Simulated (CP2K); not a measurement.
Two runs for the C K edge of cyclopentenone. Run A: CP2K XAS_TDP, all-electron GAPW, PBEh(45%), aug-cc-pVDZ, TDA, no relativity. Run B differs in one setting.

First lines with a strength over 0.0015. A:

| atom | energy (eV) | states | strength, one atom |
| --- | --- | --- | --- |
| C2 (bonded to 2 C and O) | 281.87 | 1 | 0.0630 |
|  | 286.31 | 1 | 0.0099 |
|  | 288.05 | 1 | 0.0071 |
|  | 288.72 | 1 | 0.0030 |
|  | 289.14 | 1 | 0.0223 |
| C3 (bonded to 2 C and 2 H) | 284.09 | 1 | 0.0086 |
|  | 284.44 | 1 | 0.0158 |
|  | 285.14 | 1 | 0.0028 |
|  | 285.81 | 1 | 0.0018 |
|  | 285.99 | 1 | 0.0049 |
| C4 (bonded to 2 C and 2 H) | 284.18 | 1 | 0.0100 |
|  | 284.60 | 1 | 0.0214 |
|  | 285.36 | 1 | 0.0020 |
|  | 286.04 | 1 | 0.0015 |
|  | 286.72 | 1 | 0.0035 |
| C5 (bonded to 2 C and H) | 280.64 | 1 | 0.0576 |
|  | 284.82 | 1 | 0.0110 |
|  | 285.71 | 1 | 0.0018 |
|  | 285.75 | 1 | 0.0034 |
|  | 286.66 | 1 | 0.0049 |
| C6 (bonded to 2 C and H) | 280.83 | 1 | 0.0363 |
|  | 283.84 | 1 | 0.0190 |
|  | 284.45 | 1 | 0.0071 |
|  | 285.14 | 1 | 0.0064 |
|  | 285.51 | 1 | 0.0025 |

B:

| atom | energy (eV) | states | strength, one atom |
| --- | --- | --- | --- |
| C2 (bonded to 2 C and O) | 288.21 | 1 | 0.0616 |
|  | 292.64 | 1 | 0.0096 |
|  | 294.39 | 1 | 0.0070 |
|  | 295.05 | 1 | 0.0030 |
|  | 295.47 | 1 | 0.0218 |
| C3 (bonded to 2 C and 2 H) | 290.10 | 1 | 0.0085 |
|  | 290.45 | 1 | 0.0154 |
|  | 291.15 | 1 | 0.0027 |
|  | 291.82 | 1 | 0.0017 |
|  | 292.00 | 1 | 0.0048 |
| C4 (bonded to 2 C and 2 H) | 290.21 | 1 | 0.0098 |
|  | 290.64 | 1 | 0.0209 |
|  | 291.40 | 1 | 0.0020 |
|  | 292.08 | 1 | 0.0015 |
|  | 292.76 | 1 | 0.0035 |
| C5 (bonded to 2 C and H) | 286.46 | 1 | 0.0565 |
|  | 290.64 | 1 | 0.0108 |
|  | 291.53 | 1 | 0.0018 |
|  | 291.57 | 1 | 0.0034 |
|  | 292.48 | 1 | 0.0048 |
| C6 (bonded to 2 C and H) | 286.80 | 1 | 0.0356 |
|  | 289.81 | 1 | 0.0186 |
|  | 290.42 | 1 | 0.0069 |
|  | 291.11 | 1 | 0.0062 |
|  | 291.48 | 1 | 0.0024 |

**Question.** Which was it: scalar relativity switched on, the basis, the functional, GW2X switched on?

GW2X switched on. GW2X shifts an atom's lines together and keeps their spacings. Against PBEh(45%) in aug-cc-pVDZ, the leading lines move by +6.34 eV (C2, to 288.21), +6.01 eV (C3, to 290.10), +6.03 eV (C4, to 290.21), +5.82 eV (C5, to 286.46) and +5.97 eV (C6, to 286.80).

Wall times of the underlying runs (CP2K, core-level spectrum, PBEh(45%), all-electron, C5H6O, 12 atoms, basis aug-cc-pVDZ): 2 runs, 41 to 93 s each, on 2 threads of Arm Neoverse V2, shared host.

[Hosts, paths, dates, database ids (printed as entryN), source tags and the programs' standing remarks are cut or masked in the printed files.]
